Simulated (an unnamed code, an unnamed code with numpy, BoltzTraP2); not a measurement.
# Carriers in CdSnS2 (invented, alpha-NaFeO2 type), part 3 of 3

Wanted: the gap, valleys, effective masses and constant-relaxation-time transport of CdSnS2 (invented, alpha-NaFeO2 type).

unnamed code; DFT PBE, scalar-relativistic, plane waves, PAW.

So far. Step 6 (Bands over the whole zone): On this path the gap is indirect, 0.40 eV, with the valence top between T and H2 and the conduction bottom at L. The least direct gap is 0.73 eV. Step 9 (Curvature at the band edges): The refined gap is 0.373 eV, 28 meV under the value on the ground-state mesh, which misses an extremum.

## 10. Boltzmann transport at constant relaxation time

The bands are interpolated by star functions and summed on a fine mesh. With rigid bands and one relaxation time τ, the Seebeck coefficient is free of τ and the conductivities scale with it.

This step: DFT PBE, scalar-relativistic, plane waves, PAW (unnamed code with numpy post-processing).

This step gave:

```yaml
hole_density_of_states_mass_at_300_k: 1.82 m_e, all valleys
electron_density_of_states_mass_at_300_k: 0.551 m_e, all valleys; rough where light
gap_used: 0.3727 eV
```

Rigid bands, constant relaxation time; rows that the mesh does not resolve are left out; y agrees with x. Transport, by row, the first 40 of 48 rows:

| T (K) | doping (cm^-3, + holes) | mu - E_VBM (eV) | S x (uV/K) | S z (uV/K) | sigma/tau x (1/(Ω m s)) | sigma/tau z (1/(Ω m s)) | kappa_e/tau x (W/(m K s)) | kappa_e/tau z (W/(m K s)) | S² sigma/tau x (W/(m K² s)) | S² sigma/tau z (W/(m K² s)) | R_H, B along z (cm³/C) | Lorenz number (1e-8 V²/K²) | conductivity mass (m_e) | minority/majority carriers | mean S with tau ~ 1/DOS (uV/K) |
| --- | --- | --- | --- | --- | --- | --- | --- | --- | --- | --- | --- | --- | --- | --- | --- |
| 300 | -1.00e21 | 0.7244 | -45.5 | -40.4 | 9.28e19 | 1.26e20 | 6.76e14 | 9.09e14 | 1.92e11 | 2.05e11 | -0.00535 | 2.42 | 0.271 | 4.20e-14 | -12.7 |
| 300 | -3.00e20 | 0.5717 | -72 | -68.4 | 2.92e19 | 4.32e19 | 2.06e14 | 3.01e14 | 1.52e11 | 2.02e11 | -0.0169 | 2.34 | 0.25 | 5.10e-11 | -34.8 |
| 300 | -1.00e20 | 0.4866 | -116.5 | -110.4 | 1.00e19 | 1.56e19 | 7.19e13 | 1.10e14 | 1.36e11 | 1.90e11 | -0.0488 | 2.38 | 0.238 | 4.10e-9 | -43.6 |
| 300 | -3.00e19 | 0.4226 | -171.4 | -165.4 | 3.05e18 | 4.95e18 | 2.28e13 | 3.56e13 | 8.96e10 | 1.35e11 | -0.155 | 2.45 | 0.23 | 1.60e-7 | -91.1 |
| 300 | -1.00e19 | 0.3801 | -243.9 | -238.8 | 1.02e18 | 1.68e18 | 7.39e12 | 1.16e13 | 6.09e10 | 9.61e10 | -0.459 | 2.35 | 0.226 | 2.50e-6 | -169.6 |
| 300 | -3.00e18 | 0.3434 | -339.2 | -334.6 | 3.08e17 | 5.09e17 | 2.17e12 | 3.41e12 | 3.55e10 | 5.70e10 | -1.52 | 2.29 | 0.225 | 3.50e-5 | -266.7 |
| 300 | -1.00e18 | 0.3134 | -431.2 | -426.7 | 1.03e17 | 1.70e17 | 7.28e11 | 1.15e12 | 1.91e10 | 3.10e10 | -4.55 | 2.31 | 0.225 | 3.40e-4 | -359.2 |
| 300 | -1.00e17 | 0.2539 | -604.2 | -593 | 1.08e16 | 1.79e16 | 1.89e11 | 3.65e11 | 3.93e9 | 6.30e9 | -42.7 | 6.28 | - | 0.032 | -548.2 |
| 300 | 1.00e17 | 0.1653 | 613.1 | 631.1 | 4.70e15 | 1.02e16 | 2.90e11 | 4.82e11 | 1.77e9 | 4.07e9 | 11.3 | 18 | - | 0.032 | 361 |
| 300 | 1.00e18 | 0.1064 | 538 | 526.2 | 4.22e16 | 9.34e16 | 2.61e11 | 4.67e11 | 1.22e10 | 2.59e10 | 2.24 | 1.85 | 0.476 | 3.40e-4 | 510.9 |
| 300 | 3.00e18 | 0.0776 | 444.7 | 432.5 | 1.26e17 | 2.80e17 | 7.08e11 | 1.28e12 | 2.50e10 | 5.23e10 | 0.753 | 1.69 | 0.476 | 3.80e-5 | 420.6 |
| 300 | 1.00e19 | 0.0451 | 341.6 | 329.1 | 4.21e17 | 9.30e17 | 2.37e12 | 4.26e12 | 4.92e10 | 1.01e11 | 0.23 | 1.69 | 0.477 | 3.20e-6 | 317.5 |
| 300 | 3.00e19 | 0.0126 | 248.7 | 235.2 | 1.26e18 | 2.77e18 | 7.42e12 | 1.32e13 | 7.82e10 | 1.53e11 | 0.0808 | 1.76 | 0.479 | 3.00e-7 | 223.3 |
| 300 | 1.00e20 | -0.034 | 153.9 | 136.5 | 4.24e18 | 8.92e18 | 2.85e13 | 4.85e13 | 1.00e11 | 1.66e11 | 0.0287 | 2.02 | 0.486 | 1.50e-8 | 122.2 |
| 300 | 3.00e20 | -0.1079 | 102 | 70.1 | 1.35e19 | 2.38e19 | 1.13e14 | 1.68e14 | 1.40e11 | 1.17e11 | 0.013 | 2.59 | 0.499 | 2.90e-10 | 37.6 |
| 300 | 1.00e21 | -0.2254 | 77.9 | 57.3 | 5.73e19 | 6.23e19 | 4.12e14 | 4.70e14 | 3.48e11 | 2.04e11 | 0.00382 | 2.44 | 0.478 | 9.20e-13 | 17.3 |
| 600 | -1.00e21 | 0.7108 | -86.5 | -78 | 9.17e19 | 1.23e20 | 1.30e15 | 1.70e15 | 6.87e11 | 7.46e11 | -0.00537 | 2.34 | 0.276 | 1.50e-7 | -29.2 |
| 600 | -3.00e20 | 0.5522 | -136.8 | -128.5 | 2.88e19 | 4.16e19 | 4.06e14 | 5.62e14 | 5.39e11 | 6.88e11 | -0.0171 | 2.31 | 0.256 | 1.10e-5 | -64.1 |
| 600 | -1.00e20 | 0.4537 | -201.2 | -192 | 9.81e18 | 1.48e19 | 1.40e14 | 2.01e14 | 3.97e11 | 5.44e11 | -0.0499 | 2.33 | 0.246 | 2.20e-4 | -106.7 |
| 600 | -3.00e19 | 0.3719 | -284.1 | -274 | 2.99e18 | 4.61e18 | 4.71e13 | 6.93e13 | 2.41e11 | 3.46e11 | -0.162 | 2.57 | 0.24 | 0.0036 | -180.9 |
| 600 | -1.00e19 | 0.3101 | -353.1 | -341.5 | 1.05e18 | 1.63e18 | 2.74e13 | 4.19e13 | 1.31e11 | 1.90e11 | -0.452 | 4.32 | - | 0.035 | -258.5 |
| 600 | -3.00e18 | 0.2582 | -338.1 | -319.4 | 4.41e17 | 6.97e17 | 3.61e13 | 5.68e13 | 5.04e10 | 7.12e10 | -0.948 | 13.6 | - | 0.25 | -304.7 |
| 600 | -1.00e18 | 0.2346 | -247.2 | -223.1 | 3.24e17 | 5.21e17 | 4.55e13 | 7.07e13 | 1.98e10 | 2.59e10 | -1.06 | 23 | - | 0.61 | -291.4 |
| 600 | -1.00e17 | 0.2228 | -171 | -145.9 | 2.91e17 | 4.74e17 | 4.97e13 | 7.64e13 | 8.52e9 | 1.01e10 | -0.994 | 27.7 | - | 0.95 | -267.1 |
| 600 | 1.00e17 | 0.2202 | -151.2 | -126.2 | 2.86e17 | 4.67e17 | 5.05e13 | 7.74e13 | 6.54e9 | 7.43e9 | -0.964 | 28.6 | - | 0.95 | -259.5 |
| 600 | 1.00e18 | 0.2085 | -54.2 | -31.7 | 2.71e17 | 4.49e17 | 5.29e13 | 8.00e13 | 7.96e8 | 4.50e8 | -0.772 | 31.3 | - | 0.61 | -215.5 |
| 600 | 3.00e18 | 0.1851 | 149.9 | 156.9 | 2.81e17 | 4.80e17 | 5.13e13 | 7.53e13 | 6.32e9 | 1.18e10 | -0.248 | 28.5 | - | 0.25 | -79.1 |
| 600 | 1.00e19 | 0.1346 | 375.1 | 344 | 5.14e17 | 9.05e17 | 3.36e13 | 4.69e13 | 7.22e10 | 1.07e11 | 0.209 | 9.85 | - | 0.036 | 216.7 |
| 600 | 3.00e19 | 0.0765 | 356.3 | 313.3 | 1.40e18 | 2.46e18 | 3.14e13 | 4.18e13 | 1.78e11 | 2.41e11 | 0.108 | 3.31 | 0.484 | 0.004 | 260.5 |
| 600 | 1.00e20 | 0.0039 | 270.1 | 223.8 | 4.71e18 | 7.87e18 | 7.85e13 | 1.02e14 | 3.43e11 | 3.94e11 | 0.0353 | 2.5 | 0.489 | 3.00e-4 | 178.1 |
| 600 | 3.00e20 | -0.0803 | 198.1 | 151.2 | 1.50e19 | 2.17e19 | 2.36e14 | 3.07e14 | 5.87e11 | 4.97e11 | 0.0125 | 2.51 | 0.491 | 2.00e-5 | 94 |
| 600 | 1.00e21 | -0.2047 | 131.6 | 106 | 5.65e19 | 6.10e19 | 7.32e14 | 8.71e14 | 9.78e11 | 6.85e11 | 0.00356 | 2.24 | 0.486 | 5.30e-7 | 49.1 |
| 900 | -1.00e21 | 0.6885 | -122.3 | -111.6 | 8.95e19 | 1.18e20 | 1.79e15 | 2.28e15 | 1.34e12 | 1.47e12 | -0.0054 | 2.19 | 0.285 | 3.80e-5 | -48.1 |
| 900 | -3.00e20 | 0.5181 | -189 | -177.3 | 2.82e19 | 3.95e19 | 5.94e14 | 7.85e14 | 1.01e12 | 1.24e12 | -0.0174 | 2.29 | 0.265 | 0.0011 | -97.1 |
| 900 | -1.00e20 | 0.4035 | -257.5 | -245.7 | 9.76e18 | 1.41e19 | 2.65e14 | 3.53e14 | 6.47e11 | 8.52e11 | -0.0496 | 2.92 | 0.255 | 0.015 | -156 |
| 900 | -3.00e19 | 0.3088 | -282.1 | -275.1 | 3.62e18 | 5.30e18 | 2.64e14 | 3.39e14 | 2.88e11 | 4.01e11 | -0.122 | 7.68 | - | 0.14 | -211.7 |
| 900 | -1.00e19 | 0.2599 | -207.5 | -211.3 | 2.35e18 | 3.43e18 | 3.47e14 | 4.41e14 | 1.01e11 | 1.53e11 | -0.151 | 15.5 | - | 0.49 | -211.4 |
| 900 | -3.00e18 | 0.2399 | -141.5 | -152.7 | 2.08e18 | 3.02e18 | 3.83e14 | 4.85e14 | 4.16e10 | 7.05e10 | -0.141 | 19.4 | - | 0.8 | -194 |
| 900 | -1.00e18 | 0.234 | -118.3 | -131.9 | 2.02e18 | 2.94e18 | 3.91e14 | 4.96e14 | 2.83e10 | 5.12e10 | -0.135 | 20.3 | - | 0.93 | -186.3 |
| 900 | -1.00e17 | 0.2314 | -107.4 | -122 | 2.00e18 | 2.91e18 | 3.95e14 | 5.00e14 | 2.30e10 | 4.33e10 | -0.131 | 20.8 | - | 0.99 | -182.3 |

Mean of the diagonal. Table of Seebeck coefficient by p-type doping:

| p-type doping (cm^-3) | 300 K (μV/K) | 600 K (μV/K) | 900 K (μV/K) |
| --- | --- | --- | --- |
| 1.0e17 | 619 | -143 | -110 |
| 1.0e18 | 534 | -46.7 | -99 |
| 3.0e18 | 441 | 152 | -73.9 |
| 1.0e19 | 337 | 365 | 17.1 |
| 3.0e19 | 244 | 342 | 207 |
| 1.0e20 | 148 | 255 | 295 |
| 3.0e20 | 91.3 | 182 | 238 |
| 1.0e21 | 71 | 123 | 159 |

Table of density of states by energy, zero at the valence-band maximum; read off at these points:

energy (eV), density of states (states/eV/cell) and a bar:
```
    -1.50       0.81 ########
    -1.40       0.83 ########
    -1.30       0.94 ##########
    -1.20       0.99 ##########
    -1.10       1.02 ##########
    -1.00       1.06 ###########
    -0.90       1.12 ###########
    -0.80       1.18 ############
    -0.70       1.34 ##############
    -0.60       1.38 ##############
    -0.50       1.43 ###############
    -0.40       1.54 ################
    -0.36       1.57 ################
    -0.30       1.37 ##############
    -0.20       0.67 #######
    -0.10       0.26 ###
     0.00       0.10 #
     0.10       0.00 
     0.20       0.00 
     0.30       0.00 
     0.40       0.04 
     0.50       0.18 ##
     0.60       0.32 ###
     0.70       0.54 #####
     0.80       0.79 ########
     0.90       1.01 ##########
     1.00       1.35 ##############
     1.10       1.83 ###################
     1.20       2.53 ##########################
     1.28       2.95 ##############################
     1.30       2.77 ############################
     1.40       2.42 #########################
     1.50       2.07 #####################
     1.60       1.59 ################
     1.70       1.09 ###########
     1.80       0.78 ########
```

The hot, lightly doped rows show conduction by both carriers. Its onset is set by the gap, which a semilocal level does not get right.

Settings: bands on 18×18×18 points, 3246 star functions (5 a point), sums on 120×120×120; no shift of the gap.

The thermal density-of-states mass of electrons, 0.55 mₑ, agrees with 0.53 mₑ from the curvature and the valley count.

## 11. The same bands in BoltzTraP2

A public code on the same bands checks the own sums.

This step: DFT PBE, scalar-relativistic, plane waves, PAW; rigid bands, constant relaxation time (BoltzTraP2 26.3.1).

Run with:

```sh
$ btp2 -vv -n 2 interpolate -m 3 -e -0.1 -E 0.1 boltztrap.boltztrap
$ btp2 -vv -n 2 integrate interpolation.bt2 200:900:200
```

Numbers of over 12 decimals in the logs are rounded to 6 here.

The log of the run:

```text
[... loader messages cut ...]
INFO    │ successfully loaded a VASP calculation
INFO    │ Fermi energy: 0.345875
INFO    │ Number of independent second-order linear response tensors: 2
INFO    │ Nvalence (before BANDANA) = 46.0
INFO    │ BANDANA output
INFO    │ 18 0.155050 0.265452 True
INFO    │ 19 0.178432 0.265452 True
INFO    │ 20 0.191298 0.276687 True
INFO    │ 21 0.230317 0.280935 True
INFO    │ 22 0.264162 0.339023 True
INFO    │ 23 0.352724 0.415562 True
INFO    │ 24 0.403785 0.459982 True
INFO    │ 25 0.433760 0.480066 True
INFO    │ Nvalence (after BANDANA chops off low and high lying bands) = 10.0
INFO    │ there are 580 irreducible k points in the input
INFO    │ 1740 irreducible k points have been requested
INFO    │ 12 unique rotations
INFO    │ 20880 total k points in the sphere
INFO    │ 1854 irreducible k points have been generated
INFO    │ the interpolation took 0.632 s
INFO    │ about to save the results to <dir>
INFO    │ saving the results took 0.0948 s
INFO    │ successfully loaded a BT2 calculation
INFO    │ Fermi energy: 0.345875
INFO    │ sucessfully loaded interpolation.bt2
INFO    │ rebuilding the bands took 0.613 s
INFO    │ computing the DOS took 0.395 s
INFO    │ smoothing the DOS took 0.000802 s
INFO    │ Temperatures: [200. 400. 600. 800.]
INFO    │ Fermi level from DFT: 0.345875
INFO    │ Refined Fermi level: 0.346025
INFO    │ Intrinsic chemical potential for each T: [0.3460246  0.3460246  0.34716358 0.34740022]
INFO    │ Chemical potentials: [0.17890219 0.17921871 0.17953523 0.17985175 0.18016827 0.18048479
INFO    │  ...
INFO    │ computing the FD moments took 0.478 s
INFO    │ trace output file: interpolation.trace
INFO    │ conductivity/seebeck output file: interpolation.condtens
INFO    │ Hall coefficient output file: interpolation.halltens
INFO    │ JSON output file: interpolation.btj
```

The job ended after 6.8 s (2 threads of Intel Xeon Platinum 8375C at 2.90GHz (Ice Lake), shared host; peak memory 1 GiB).

Resolved: 1.6 or more steps of the interpolation mesh to the thermal or Fermi wavevector, and some 400 points in the thermal shell; interpolated between the rows of .condtens and .halltens to the stated doping; y agrees with x. Transport, by row, the first 40 of 48 rows:

| T (K) | doping (cm^-3, + holes) | mu - E_VBM (eV) | S x (uV/K) | S z (uV/K) | sigma/tau x (1/(Ω m s)) | sigma/tau z (1/(Ω m s)) | kappa_e/tau x (W/(m K s)) | kappa_e/tau z (W/(m K s)) | R_H xyz, B along z (cm³/C) | resolved by the mesh |
| --- | --- | --- | --- | --- | --- | --- | --- | --- | --- | --- |
| 200 | -1.00e21 | 0.7271 | -31.6 | -31.9 | 9.20e19 | 1.26e20 | 4.56e14 | 6.08e14 | -0.00548 | no |
| 200 | -3.00e20 | 0.5753 | -60.3 | -42.1 | 2.96e19 | 4.36e19 | 1.34e14 | 2.06e14 | -0.0169 | no |
| 200 | -1.00e20 | 0.4932 | -77.6 | -79.6 | 1.08e19 | 1.58e19 | 4.49e13 | 7.47e13 | -0.0443 | no |
| 200 | -3.00e19 | 0.4325 | -115.9 | -116.6 | 2.93e18 | 5.03e18 | 1.66e13 | 2.40e13 | -0.165 | no |
| 200 | -1.00e19 | 0.3947 | -173.4 | -177.3 | 1.08e18 | 1.70e18 | 4.49e12 | 7.79e12 | -0.425 | no |
| 200 | -1.00e18 | 0.3452 | -378 | -346.9 | 1.01e17 | 1.85e17 | 3.41e11 | 8.06e11 | -4.69 | no |
| 200 | 1.00e18 | 0.0632 | 495.5 | 490.7 | 4.24e16 | 9.70e16 | 1.32e11 | 2.80e11 | 1.79 | no |
| 200 | 1.00e19 | 0.0216 | 297.1 | 292.2 | 4.25e17 | 9.70e17 | 1.37e12 | 2.89e12 | 0.185 | no |
| 200 | 3.00e19 | -0.0019 | 203.7 | 198.1 | 1.28e18 | 2.89e18 | 4.38e12 | 9.14e12 | 0.0661 | no |
| 200 | 1.00e20 | -0.0398 | 108.9 | 101.4 | 4.25e18 | 9.30e18 | 1.66e13 | 3.41e13 | 0.025 | no |
| 200 | 3.00e20 | -0.1129 | 69.7 | 43.5 | 1.31e19 | 2.40e19 | 6.72e13 | 1.18e14 | 0.0135 | no |
| 200 | 1.00e21 | -0.2299 | 49.7 | 39.6 | 5.86e19 | 6.15e19 | 2.78e14 | 3.16e14 | 0.00395 | no |
| 400 | -1.00e21 | 0.721 | -59.7 | -53.9 | 9.22e19 | 1.25e20 | 8.93e14 | 1.19e15 | -0.00538 | no |
| 400 | -3.00e20 | 0.5668 | -96.2 | -89.4 | 2.91e19 | 4.25e19 | 2.70e14 | 3.93e14 | -0.017 | no |
| 400 | -1.00e20 | 0.4777 | -146.4 | -140.2 | 1.00e19 | 1.53e19 | 9.36e13 | 1.41e14 | -0.0487 | no |
| 400 | -3.00e19 | 0.409 | -217.2 | -209.6 | 3.02e18 | 4.82e18 | 2.99e13 | 4.54e13 | -0.159 | no |
| 400 | -1.00e19 | 0.3605 | -295.8 | -288.3 | 1.02e18 | 1.64e18 | 1.01e13 | 1.56e13 | -0.467 | no |
| 400 | -1.00e18 | 0.2766 | -469.6 | -455.9 | 1.06e17 | 1.73e17 | 1.91e12 | 3.40e12 | -4.42 | no |
| 400 | 1.00e18 | 0.1521 | 491.3 | 487.9 | 4.74e16 | 9.76e16 | 2.46e12 | 3.86e12 | 1.69 | yes |
| 400 | 1.00e19 | 0.0721 | 381 | 358 | 4.32e17 | 8.98e17 | 4.11e12 | 6.19e12 | 0.275 | yes |
| 400 | 3.00e19 | 0.0304 | 289.5 | 265 | 1.30e18 | 2.67e18 | 1.21e13 | 1.81e13 | 0.0953 | yes |
| 400 | 1.00e20 | -0.0249 | 196.1 | 166.6 | 4.37e18 | 8.59e18 | 4.47e13 | 6.50e13 | 0.032 | yes |
| 400 | 3.00e20 | -0.1011 | 139.4 | 98.7 | 1.40e19 | 2.31e19 | 1.58e14 | 2.18e14 | 0.0129 | yes |
| 400 | 1.00e21 | -0.2196 | 98 | 74.8 | 5.72e19 | 6.18e19 | 5.33e14 | 6.22e14 | 0.00375 | yes |
| 600 | -1.00e21 | 0.7109 | -86.7 | -78.3 | 9.15e19 | 1.22e20 | 1.30e15 | 1.70e15 | -0.00538 | yes |
| 600 | -3.00e20 | 0.552 | -136.8 | -128.5 | 2.88e19 | 4.15e19 | 4.04e14 | 5.62e14 | -0.0172 | no |
| 600 | -1.00e20 | 0.4536 | -201 | -191.9 | 9.81e18 | 1.47e19 | 1.39e14 | 2.00e14 | -0.0499 | no |
| 600 | -3.00e19 | 0.3719 | -284.1 | -274.1 | 2.99e18 | 4.60e18 | 4.70e13 | 6.91e13 | -0.162 | no |
| 600 | -1.00e19 | 0.3101 | -353.1 | -341.2 | 1.05e18 | 1.63e18 | 2.74e13 | 4.19e13 | -0.452 | no |
| 600 | -1.00e18 | 0.2348 | -247.8 | -223.6 | 3.25e17 | 5.23e17 | 4.53e13 | 7.04e13 | -1.06 | no |
| 600 | 1.00e18 | 0.2082 | -51.3 | -28.9 | 2.71e17 | 4.49e17 | 5.29e13 | 7.99e13 | -0.764 | no |
| 600 | 1.00e19 | 0.1345 | 374.3 | 343.3 | 5.16e17 | 9.07e17 | 3.36e13 | 4.69e13 | 0.207 | yes |
| 600 | 3.00e19 | 0.0764 | 356 | 313 | 1.41e18 | 2.46e18 | 3.15e13 | 4.19e13 | 0.107 | yes |
| 600 | 1.00e20 | 0.0038 | 270 | 223.6 | 4.71e18 | 7.87e18 | 7.88e13 | 1.03e14 | 0.0351 | yes |
| 600 | 3.00e20 | -0.0804 | 198.3 | 151.4 | 1.50e19 | 2.17e19 | 2.36e14 | 3.07e14 | 0.0125 | yes |
| 600 | 1.00e21 | -0.2048 | 131.4 | 106.1 | 5.66e19 | 6.10e19 | 7.33e14 | 8.71e14 | 0.00355 | yes |
| 800 | -1.00e21 | 0.697 | -111.2 | -101.2 | 9.02e19 | 1.19e20 | 1.64e15 | 2.11e15 | -0.00539 | yes |
| 800 | -3.00e20 | 0.5309 | -173.1 | -162.6 | 2.84e19 | 4.02e19 | 5.30e14 | 7.11e14 | -0.0173 | yes |
| 800 | -1.00e20 | 0.4216 | -243.4 | -232.2 | 9.71e18 | 1.42e19 | 2.02e14 | 2.77e14 | -0.0503 | yes |
| 800 | -3.00e19 | 0.3281 | -304.6 | -294 | 3.20e18 | 4.76e18 | 1.32e14 | 1.80e14 | -0.147 | yes |

Where its mesh resolves the carriers it lies within 1 µV/K of the own sums, in the mean over directions.

## 12. Results

```json
{
 "gap": "0.373 eV, indirect",
 "valence-band maximum": "k = (0.44, 0.5, 0.56)",
 "conduction-band minimum": "L",
 "electron masses (mₑ)": "0.155, 0.177, 0.587",
 "electron valleys": "3",
 "hole masses (mₑ)": "0.258, 0.371, 25.6",
 "hole valleys": "6",
 "Seebeck coefficient at 300 K, n-type 1e19 cm⁻³ (x, y, z)": "-244, -244, -239 µV/K",
 "Seebeck coefficient at 300 K, p-type 1e19 cm⁻³ (x, y, z)": "342, 342, 329 µV/K"
}
```

CdSnS2 (invented, alpha-NaFeO2 type) has an indirect gap of 0.37 eV at this level, from k = (0.44, 0.5, 0.56) to L, with conductivity masses of 0.22 mₑ (from the curvature) for electrons and 0.45 mₑ for holes. The conduction valley is strongly anisotropic: its heaviest mass is 3.8 times its lightest. A second conduction valley lies only 0.095 eV higher and fills at high doping or temperature. At 1e20 cm⁻³ and 300 K the power factor over τ is larger for electrons, by a factor of 1.3; equal relaxation times are assumed, which favours heavy bands. At low doping and high temperature, carriers excited across this gap cut the Seebeck coefficient and raise the Lorenz number. BoltzTraP2 and the finer own interpolation differ by 0 µV/K in the median over 6 shared points, 1 at most. Semilocal functionals usually give gaps that are too small, and light masses that are too light along with them. Spin–orbit coupling is left out, which can shift and split bands of the heavier elements. The structure was built on a prototype and is not known to exist; its stability against other structures was not tested. A valley off the symmetry points is so flat that its masses mean little at room temperature.

[Launcher and loader lines and one remark on files are left out of these logs.]

[Logs are printed without paths, hosts, clocks, repeated set-up lines and the standing remarks that a program may print on its own settings, such as how far it seeks lower states.]

[Hosts, paths, dates, database ids (printed as entryN), source tags and the programs' standing remarks are cut or masked in the printed files.]
